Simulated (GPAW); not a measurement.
## MnCd7Te8 (CdTe32 Mn2 d9p17): which magnetic order is lowest

A self-consistent run ends on one state, which hangs on the start. Several orders of MnCd7Te8 (CdTe32 Mn2 d9p17) are started in GPAW and their energies compared.

Program: GPAW 26.7.0. Level of theory: PBE; plane waves with GPAW's PAW setups, scalar-relativistic. Results are calculated unless marked as measured.

## (1) The starting structure

The structure is tetragonal, space group P-4m2 (No. 115). Conventional cell: a = 9.166 Å, b = 9.166 Å, c = 6.481 Å, α = 90.00°, β = 90.00°, γ = 90.00°. Nearest to Mn lie 4 Te at 2.81 Å. Te has 3 Cd at 2.81 Å and 1 Mn at 2.81 Å nearest. Cd has 4 Te at 2.81 Å nearest. Nearest to Te lie 4 Cd at 2.81 Å. Nearest to Cd lie 4 Te at 2.81 Å. Nearest to Cd lie 4 Te at 2.81 Å. substitutional dopants on the host's lattice, its constants typed without a cited source, atoms not relaxed. Farther neighbours and most contacts between anions are not listed.

The cell is a made-up one and need not be a known phase.

## (2) Run 1 (ferro ++)

The parallel start comes first: it fits the smallest cell, keeps the most symmetry and shows whether parallel moments form.

order1.py

```python
import json
import numpy as np
from ase import Atoms
from ase.parallel import paropen, parprint
from gpaw import GPAW

atoms = Atoms(['Mn', 'Te', 'Cd', 'Te', 'Cd', 'Te', 'Cd', 'Te', 'Cd', 'Te', 'Cd', 'Te', 'Cd', 'Te', 'Cd', 'Te', 'Cd', 'Te', 'Cd', 'Te', 'Cd', 'Te', 'Cd', 'Te', 'Mn', 'Te', 'Cd', 'Te', 'Cd', 'Te', 'Cd', 'Te'],
    cell=[[12.962, 0.0, 0.0],
         [0.0, 12.962, 0.0],
         [0.0, 0.0, 6.481]],
    scaled_positions=[[0.0, 0.0, 0.0],
         [0.125, 0.125, 0.25],
         [0.0, 0.25, 0.5],
         [0.125, 0.375, 0.75],
         [0.25, 0.0, 0.5],
         [0.375, 0.125, 0.75],
         [0.25, 0.25, 0.0],
         [0.375, 0.375, 0.25],
         [0.0, 0.5, 0.0],
         [0.125, 0.625, 0.25],
         [0.0, 0.75, 0.5],
         [0.125, 0.875, 0.75],
         [0.25, 0.5, 0.5],
         [0.375, 0.625, 0.75],
         [0.25, 0.75, 0.0],
         [0.375, 0.875, 0.25],
         [0.5, 0.0, 0.0],
         [0.625, 0.125, 0.25],
         [0.5, 0.25, 0.5],
         [0.625, 0.375, 0.75],
         [0.75, 0.0, 0.5],
         [0.875, 0.125, 0.75],
         [0.75, 0.25, 0.0],
         [0.875, 0.375, 0.25],
         [0.5, 0.5, 0.0],
         [0.625, 0.625, 0.25],
         [0.5, 0.75, 0.5],
         [0.625, 0.875, 0.75],
         [0.75, 0.5, 0.5],
         [0.875, 0.625, 0.75],
         [0.75, 0.75, 0.0],
         [0.875, 0.875, 0.25]],
    pbc=True,
    magmoms=[4.5, 0.0, 0.0, 0.0, 0.0, 0.0, 0.0, 0.0, 0.0, 0.0, 0.0, 0.0, 0.0, 0.0, 0.0, 0.0, 0.0, 0.0, 0.0, 0.0, 0.0, 0.0, 0.0, 0.0, 4.5, 0.0, 0.0, 0.0, 0.0, 0.0, 0.0, 0.0])
atoms.calc = GPAW(mode={'name': 'pw', 'ecut': 450},
    xc='PBE',
    kpts={'size': (2, 2, 4), 'gamma': True},
    occupations={'name': 'fermi-dirac', 'width': 0.05},
    convergence={'density': 1e-05, 'energy': 1e-05},
    maxiter=200,
    mixer={'name': 'pulay', 'beta': 0.05, 'nmaxold': 6, 'weight': 50},
    symmetry={'tolerance': 1e-4},
    txt='order1.txt')
e = atoms.get_potential_energy(force_consistent=True)
res = {'free_energy': e, 'energy_sigma0': atoms.get_potential_energy(), 'fermi_energy': atoms.calc.get_fermi_level()}
res['moments'] = atoms.get_magnetic_moments().tolist()
res['total'] = atoms.get_magnetic_moment()
parprint('site moments (muB):', np.round(res['moments'], 3))
parprint(f"total moment: {res['total']:.3f} muB")
parprint(f'free energy: {e:.6f} eV')
atoms.calc.write('order1.gpw')
with paropen('results.json', 'w') as f:
    json.dump(res, f)
```

The run is started by

```
$ OMP_NUM_THREADS=1 mpirun -n 8 gpaw python order1.py > order1.log
```

Numbers of over 12 decimals in the logs are rounded to 6 here.

Output:

```text
site moments (muB): [4.177e+00 1.200e-02 7.000e-03 7.000e-03 7.000e-03 7.000e-03 7.000e-03
 1.200e-02 2.000e-03 7.000e-03 7.000e-03 1.200e-02 7.000e-03 1.200e-02
 7.000e-03 7.000e-03 2.000e-03 7.000e-03 7.000e-03 1.200e-02 7.000e-03
 1.200e-02 7.000e-03 7.000e-03 4.177e+00 1.200e-02 7.000e-03 7.000e-03
 7.000e-03 7.000e-03 7.000e-03 1.200e-02]
total moment: 10.000 muB
free energy: -96.257946 eV

--- order1.txt ---
Input parameters:
  mode=PW(ecut=450),
  convergence={'density': 1e-05, 'energy': 1e-05},
  kpts=MonkhorstPack(size=(2, 2, 4), gamma=True),
  maxiter=200,
  mixer=Pulay(name='pulay', nmaxold=6, beta=0.05, weight=50, sigma=0.015, g_ss=None),
  occupations=Occupations(name='fermi-dirac', width=0.05),
  symmetry=Symmetry(tolerance=0.0001),
  xc=XC(name='PBE')

Diagonalizing LCAO Hamiltonian
Converting LCAO to pw mode
         .-------------------------------.
        /|                               |
       / |                               |
      /  |  Te              Te           |
     /   |                               |
    /    |        Te              Te     |
   /   Cd|             Cd                |
  /     Te          Te  Te          Te   |
 *       .---Cd--------------Cd----------.
 |      / Te  Te          Te  Te        /
 | Cd  /       Cd  Cd          Cd      /
 |    /         Te              Te    /
 |   Cd  Cd          Mn  Cd          /
 |  / Te              Te            /
 | /       Cd              Cd      /
 |/                               /
 Mn--------------Cd--------------*

Atoms  # Å, Bohr magnetons
|    | symbol |         x |         y |        z |    initial magnetic moments |
|----|--------|-----------|-----------|----------|-----------------------------|
|  0 |     Mn |  0.000000 |  0.000000 | 0.000000 | ( 0.0000,  0.0000,  4.5000) |
|  1 |     Te |  1.620250 |  1.620250 | 1.620250 | ( 0.0000,  0.0000,  0.0000) |
|  2 |     Cd |  0.000000 |  3.240500 | 3.240500 | ( 0.0000,  0.0000,  0.0000) |
|  3 |     Te |  1.620250 |  4.860750 | 4.860750 | ( 0.0000,  0.0000,  0.0000) |
|  4 |     Cd |  3.240500 |  0.000000 | 3.240500 | ( 0.0000,  0.0000,  0.0000) |
|  5 |     Te |  4.860750 |  1.620250 | 4.860750 | ( 0.0000,  0.0000,  0.0000) |
|  6 |     Cd |  3.240500 |  3.240500 | 0.000000 | ( 0.0000,  0.0000,  0.0000) |
|  7 |     Te |  4.860750 |  4.860750 | 1.620250 | ( 0.0000,  0.0000,  0.0000) |
|  8 |     Cd |  0.000000 |  6.481000 | 0.000000 | ( 0.0000,  0.0000,  0.0000) |
|  9 |     Te |  1.620250 |  8.101250 | 1.620250 | ( 0.0000,  0.0000,  0.0000) |
| 10 |     Cd |  0.000000 |  9.721500 | 3.240500 | ( 0.0000,  0.0000,  0.0000) |
| 11 |     Te |  1.620250 | 11.341750 | 4.860750 | ( 0.0000,  0.0000,  0.0000) |
| 12 |     Cd |  3.240500 |  6.481000 | 3.240500 | ( 0.0000,  0.0000,  0.0000) |
| 13 |     Te |  4.860750 |  8.101250 | 4.860750 | ( 0.0000,  0.0000,  0.0000) |
| 14 |     Cd |  3.240500 |  9.721500 | 0.000000 | ( 0.0000,  0.0000,  0.0000) |
| 15 |     Te |  4.860750 | 11.341750 | 1.620250 | ( 0.0000,  0.0000,  0.0000) |
| 16 |     Cd |  6.481000 |  0.000000 | 0.000000 | ( 0.0000,  0.0000,  0.0000) |
| 17 |     Te |  8.101250 |  1.620250 | 1.620250 | ( 0.0000,  0.0000,  0.0000) |
| 18 |     Cd |  6.481000 |  3.240500 | 3.240500 | ( 0.0000,  0.0000,  0.0000) |
| 19 |     Te |  8.101250 |  4.860750 | 4.860750 | ( 0.0000,  0.0000,  0.0000) |
| 20 |     Cd |  9.721500 |  0.000000 | 3.240500 | ( 0.0000,  0.0000,  0.0000) |
| 21 |     Te | 11.341750 |  1.620250 | 4.860750 | ( 0.0000,  0.0000,  0.0000) |
| 22 |     Cd |  9.721500 |  3.240500 | 0.000000 | ( 0.0000,  0.0000,  0.0000) |
| 23 |     Te | 11.341750 |  4.860750 | 1.620250 | ( 0.0000,  0.0000,  0.0000) |
| 24 |     Mn |  6.481000 |  6.481000 | 0.000000 | ( 0.0000,  0.0000,  4.5000) |
| 25 |     Te |  8.101250 |  8.101250 | 1.620250 | ( 0.0000,  0.0000,  0.0000) |
| 26 |     Cd |  6.481000 |  9.721500 | 3.240500 | ( 0.0000,  0.0000,  0.0000) |
| 27 |     Te |  8.101250 | 11.341750 | 4.860750 | ( 0.0000,  0.0000,  0.0000) |
| 28 |     Cd |  9.721500 |  6.481000 | 3.240500 | ( 0.0000,  0.0000,  0.0000) |
| 29 |     Te | 11.341750 |  8.101250 | 4.860750 | ( 0.0000,  0.0000,  0.0000) |
| 30 |     Cd |  9.721500 |  9.721500 | 0.000000 | ( 0.0000,  0.0000,  0.0000) |
| 31 |     Te | 11.341750 | 11.341750 | 1.620250 | ( 0.0000,  0.0000,  0.0000) |

Unit cell  # Å
| periodic |         x |         y |        z |   lengths |    angles |
|----------|-----------|-----------|----------|-----------|-----------|
|      yes | 12.962000 |  0.000000 | 0.000000 | 12.962000 | 90.000000 |
|      yes |  0.000000 | 12.962000 | 0.000000 | 12.962000 | 90.000000 |
|      yes |  0.000000 |  0.000000 | 6.481000 |  6.481000 | 90.000000 |

Number of symmetries: 8

BZ-sampling:
  Number of BZ points: 16
  Number of IBZ points: 9

  Monkhorst-Pack size: [2, 2, 4]
  Monkhorst-Pack shift: [0.25, 0.25, 0.125]

K-points  # in reciprocal-cell coordinates
|   |                                coordinates |     weight |
|---|--------------------------------------------|------------|
| 0 | (  0.00000000,   0.00000000,   0.00000000) | 0.06250000 |
| 1 | (  0.00000000,   0.00000000,   0.25000000) | 0.12500000 |
| 2 | (  0.00000000,   0.00000000,   0.50000000) | 0.06250000 |
| 3 | (  0.50000000,   0.00000000,   0.00000000) | 0.12500000 |
| 4 | (  0.50000000,   0.00000000,   0.25000000) | 0.25000000 |
| 5 | (  0.50000000,   0.00000000,   0.50000000) | 0.12500000 |
| 6 | (  0.50000000,   0.50000000,   0.00000000) | 0.06250000 |
| 7 | (  0.50000000,   0.50000000,   0.25000000) | 0.12500000 |
| 8 | (  0.50000000,   0.50000000,   0.50000000) | 0.06250000 |

Plane wave coefficients: 23680
Cutoff: 450.000000 eV

Spin-components: 2 (collinear spins)
Bands:           186
Projectors:      176
Spin-degeneracy: 1
Datatype:        complex128

Parallelization:
  kpt:    4
  domain: 2
  band:   1

Density:
  Valence electrons: 294.0
  Components: 2
  Grid points: [64 64 32]
  Charge: 0.0  # |e|

Potential:
  Grid points: [64 64 32]

species:
  Mn:
    name:    Manganese
    Z:       25.0
    valence: 15
    core:    10
    charge:  0.0  # [|e|]
    compensation charges:
      type: gauss
      rc: 0.38  # [Å]
      lmax: 2
    cutoffs:
      filter: 2.14  # [Å]
      core: 0.86  # [Å]
    projectors
    | kind |    occ | energy [eV] | rcut [Å] |
    |------|--------|-------------|----------|
    |   3s |  2.000 |     -85.859 |    1.275 |
    |   4s |  2.000 |      -5.106 |    1.275 |
    |   3p |  6.000 |     -54.597 |    1.281 |
    |   4p |  0.000 |      -1.371 |    1.281 |
    |   3d |  5.000 |      -6.771 |    1.138 |
    |    d |        |      20.441 |    1.138 |

    Using partial waves for Mn as LCAO basis

  Te:
    name:    Tellurium
    Z:       52.0
    valence: 6
    core:    46
    charge:  0.0  # [|e|]
    compensation charges:
      type: gauss
      rc: 0.36  # [Å]
      lmax: 2
    cutoffs:
      filter: 2.09  # [Å]
      core: 3.17  # [Å]
    projectors
    | kind |    occ | energy [eV] | rcut [Å] |
    |------|--------|-------------|----------|
    |   5s |  2.000 |     -15.089 |    1.180 |
    |   5p |  4.000 |      -5.955 |    1.196 |
    |    s |        |      12.123 |    1.180 |
    |    p |        |      21.256 |    1.196 |
    |    d |        |       0.000 |    1.238 |

    Using partial waves for Te as LCAO basis

  Cd:
    name:    Cadmium
    Z:       48.0
    valence: 12
    core:    36
    charge:  0.0  # [|e|]
    compensation charges:
      type: gauss
      rc: 0.38  # [Å]
      lmax: 2
    cutoffs:
      filter: 2.12  # [Å]
      core: 2.62  # [Å]
    projectors
    | kind |    occ | energy [eV] | rcut [Å] |
    |------|--------|-------------|----------|
    |   5s |  2.000 |      -5.655 |    1.191 |
    |   5p |  0.000 |      -1.186 |    1.228 |
    |   4d | 10.000 |     -11.739 |    1.164 |
    |    s |        |      21.556 |    1.191 |
    |    p |        |      26.026 |    1.228 |
    |    d |        |      15.473 |    1.164 |

    Using partial waves for Cd as LCAO basis

Reference energy: -5150102.767797  # eV

eigensolver:
  PPCG
  Converge bands: occupied
  niter=2

density mixing:
  Pulay-Mixer
  Linear mixing parameters: 0.05
  Old densities: 6
  Fourier metric: weight=50, sigma=0.015

occupation numbers:
  Fermi-Dirac:
    width: 0.0500  # eV

poisson solver:
  ecut: 3600.000000  # eV

xc functional:
  name: PBE with 2 nearest neighbor stencil

convergence criteria:
- Maximum integral of absolute [dens]ity change: 1e-05 electrons / valence electron
- Maximum [total energy] change in last 3 cyles: 1e-05 eV / valence electron
- Maximum integral of absolute [eigenst]ate change: 4e-08 eV^2 / valence electron
maximum number of iterations: 200

SCF iterations
|iter     |      energy | eigst |  dens |  magmom |
|---------|-------------|-------|-------|---------|
|iter:   1|       0s |  -99.963815 | -0.20 |       |  +9.0065|
|iter:   2|      30s |  -98.877940 | -1.49 | -1.20 |  +9.0525|
|iter:   3|      60s |  -97.289839 | -1.85 | -1.26 |  +9.1774|
|iter:   4|      90s |  -96.424803 | -1.36 | -1.36 |  +9.4855|
|iter:   5|     119s |  -96.209228 | -2.13 | -1.56 |  +9.5502|
|iter:   6|     149s |  -96.479600 | -2.09 | -1.64 |  +9.7693|
|iter:   7|     179s |  -96.304667 | -2.04 | -1.80 |  +9.9707|
|iter:   8|     209s |  -96.263841 | -3.35 | -2.32 |  +9.9339|
|iter:   9|     238s |  -96.257090 | -3.42 | -2.36 |  +9.9853|
|iter:  10|     268s |  -96.257367 | -4.22 | -2.88 |  +9.9973|
|iter:  11|     298s |  -96.257512c| -4.66 | -3.04 |  +9.9968|
|iter:  12|     327s |  -96.257641c| -5.23 | -3.10 |  +9.9997|
|iter:  13|     357s |  -96.257605c| -5.62 | -3.30 |  +9.9994|
|iter:  14|     387s |  -96.257649c| -6.65 | -3.37 |  +9.9981|
|iter:  15|     416s |  -96.257674c| -7.20 | -3.43 |  +9.9977|
|iter:  16|     446s |  -96.257802c| -6.15 | -3.45 |  +9.9979|
|iter:  17|     476s |  -96.257825c| -7.00 | -3.63 |  +9.9982|
|iter:  18|     506s |  -96.257842c| -7.36 | -3.67 |  +9.9985|
|iter:  19|     536s |  -96.257887c| -6.47 | -3.73 |  +9.9993|
|iter:  20|     559s |  -96.257888c| -7.41c| -4.03 |  +9.9995|
|iter:  21|     589s |  -96.257895c| -7.13 | -4.10 | +10.0003|
|iter:  22|     604s |  -96.257895c| -7.85c| -4.41 | +10.0003|
|iter:  23|     634s |  -96.257897c| -7.65c| -4.45 | +10.0001|
|iter:  24|     649s |  -96.257897c| -8.49c| -4.86 | +10.0001|
|iter:  25|     664s |  -96.257897c| -9.05c| -4.87 | +10.0001|
|iter:  26|     679s |  -96.257897c| -8.33c| -4.91 | +10.0000|
|iter:  27|     694s |  -96.257897c| -8.68c| -5.13c| +10.0000|

Converged in 27 steps
Energy contributions relative to reference atoms: (reference = -5150102.767797)

Energy contributions:
  Kinetic:         303.504793
  Coulomb:        -278.021899
  Zero:              4.758355
  External:          0.000000
  Xc:             -126.499096
  Entropy:          -0.000099
  Spinorbit:         0.000000
  ----------------------------
  Free energy:     -96.257946
  Extrapolated:    -96.257897

dipole moment: (-156.832358, -156.832358, -156.830324)  # |e|*Ang

Total magnetic moment: (0.000000, 0.000000, 10.000007)

Local magnetic moments
|        x |        y |        z |
|----------|----------|----------|
| 0.000000 | 0.000000 | 4.176588 |  # Mn   0
| 0.000000 | 0.000000 | 0.012489 |  # Te   1
| 0.000000 | 0.000000 | 0.006616 |  # Cd   2
| 0.000000 | 0.000000 | 0.006797 |  # Te   3
| 0.000000 | 0.000000 | 0.006616 |  # Cd   4
| 0.000000 | 0.000000 | 0.006797 |  # Te   5
| 0.000000 | 0.000000 | 0.006570 |  # Cd   6
| 0.000000 | 0.000000 | 0.012489 |  # Te   7
| 0.000000 | 0.000000 | 0.001963 |  # Cd   8
| 0.000000 | 0.000000 | 0.006797 |  # Te   9
| 0.000000 | 0.000000 | 0.006616 |  # Cd  10
| 0.000000 | 0.000000 | 0.012489 |  # Te  11
| 0.000000 | 0.000000 | 0.006616 |  # Cd  12
| 0.000000 | 0.000000 | 0.012489 |  # Te  13
| 0.000000 | 0.000000 | 0.006570 |  # Cd  14
| 0.000000 | 0.000000 | 0.006797 |  # Te  15
[...]
| 0.000000 | 0.000000 | 0.006570 |  # Cd  22
| 0.000000 | 0.000000 | 0.006797 |  # Te  23
| 0.000000 | 0.000000 | 4.176588 |  # Mn  24
| 0.000000 | 0.000000 | 0.012489 |  # Te  25
| 0.000000 | 0.000000 | 0.006616 |  # Cd  26
| 0.000000 | 0.000000 | 0.006797 |  # Te  27
| 0.000000 | 0.000000 | 0.006616 |  # Cd  28
| 0.000000 | 0.000000 | 0.006797 |  # Te  29
| 0.000000 | 0.000000 | 0.006570 |  # Cd  30
| 0.000000 | 0.000000 | 0.012489 |  # Te  31

Fermi level: 4.160
Eigenvalues  # (at kpt = [0.000, 0.000, 0.000])
| band index |      eig [eV] | occ [0-1] |      eig [eV] | occ [0-1] |
|------------|---------------|-----------|---------------|-----------|
|          0 |       -77.610 |     1.000 |       -72.967 |     1.000 |
|        ... |               |           |               |           |
|        139 |         2.552 |     1.000 |         3.362 |     1.000 |
|        140 |         2.552 |     1.000 |         3.428 |     1.000 |
|        141 |         2.568 |     1.000 |         3.428 |     1.000 |
|        142 |         2.809 |     1.000 |         4.580 |     0.000 |
|        143 |         2.809 |     1.000 |         5.002 |     0.000 |
|        144 |         2.816 |     1.000 |         5.045 |     0.000 |
|        145 |         2.908 |     1.000 |         5.087 |     0.000 |
|        146 |         2.963 |     1.000 |         5.254 |     0.000 |
|        147 |         2.983 |     1.000 |         5.361 |     0.000 |
|        148 |         2.983 |     1.000 |         5.361 |     0.000 |
|        149 |         3.771 |     1.000 |         5.389 |     0.000 |
|        150 |         3.790 |     0.999 |         5.441 |     0.000 |
|        151 |         3.790 |     0.999 |         5.550 |     0.000 |
|        152 |         4.479 |     0.002 |         5.550 |     0.000 |
|        153 |         6.273 |     0.000 |         6.425 |     0.000 |
|        154 |         6.276 |     0.000 |         6.463 |     0.000 |
|        ... |               |           |               |           |
|        185 |         8.925 |     0.000 |         9.169 |     0.000 |

Gap: 0.689 eV
Transition (v -> c):
  (s=0, k=0, n=151, [0.00, 0.00, 0.00]) -> (s=0, k=0, n=152, [0.00, 0.00, 0.00])
No difference between direct/indirect transitions
```

Elapsed: 12 min, on 8 MPI ranks of Arm Neoverse V1, shared host; peak memory 4.8 GiB.

Spin moment in the augmentation sphere by element, in μB:

```csv
element,atoms,mean,spread (r.m.s.),least,largest
Mn,2,4.18,0.00,4.18,4.18
Te,16,0.01,0.00,0.01,0.01
Cd,14,0.01,0.00,0.00,0.01
```

The atoms farthest from the mean of their element:

```csv
atom,"x, y, z (Å)",spin moment in the augmentation sphere (μB)
Cd9,"0.00, 6.48, 0.00",0.00
Cd17,"6.48, 0.00, 0.00",0.00
Te16,"4.86, 11.34, 1.62",0.01
Te30,"11.34, 8.10, 4.86",0.01
Te28,"8.10, 11.34, 4.86",0.01
Te4,"1.62, 4.86, 4.86",0.01
Te6,"4.86, 1.62, 4.86",0.01
Te24,"11.34, 4.86, 1.62",0.01
```

This step gave:

- magnetization: 10.00 μB
- final state: ferromagnetic

After 27 cycles the largest moment stands at 4.18 μB.

(Part 1 of 2 ends here.)

[Logs and program files are shortened in this print: banners, set-up blocks, solver, clock and traceback lines can be left out without a mark of their own.]

[Logs are printed without paths, hosts, clocks, repeated set-up lines and the standing remarks that a program may print on its own settings, such as how far it seeks lower states.]

[Hosts, paths, dates, database ids (printed as entryN), source tags and the programs' standing remarks are cut or masked in the printed files.]

[Where a cell is said to come from a database of computed structures, the database is the Materials Project.]
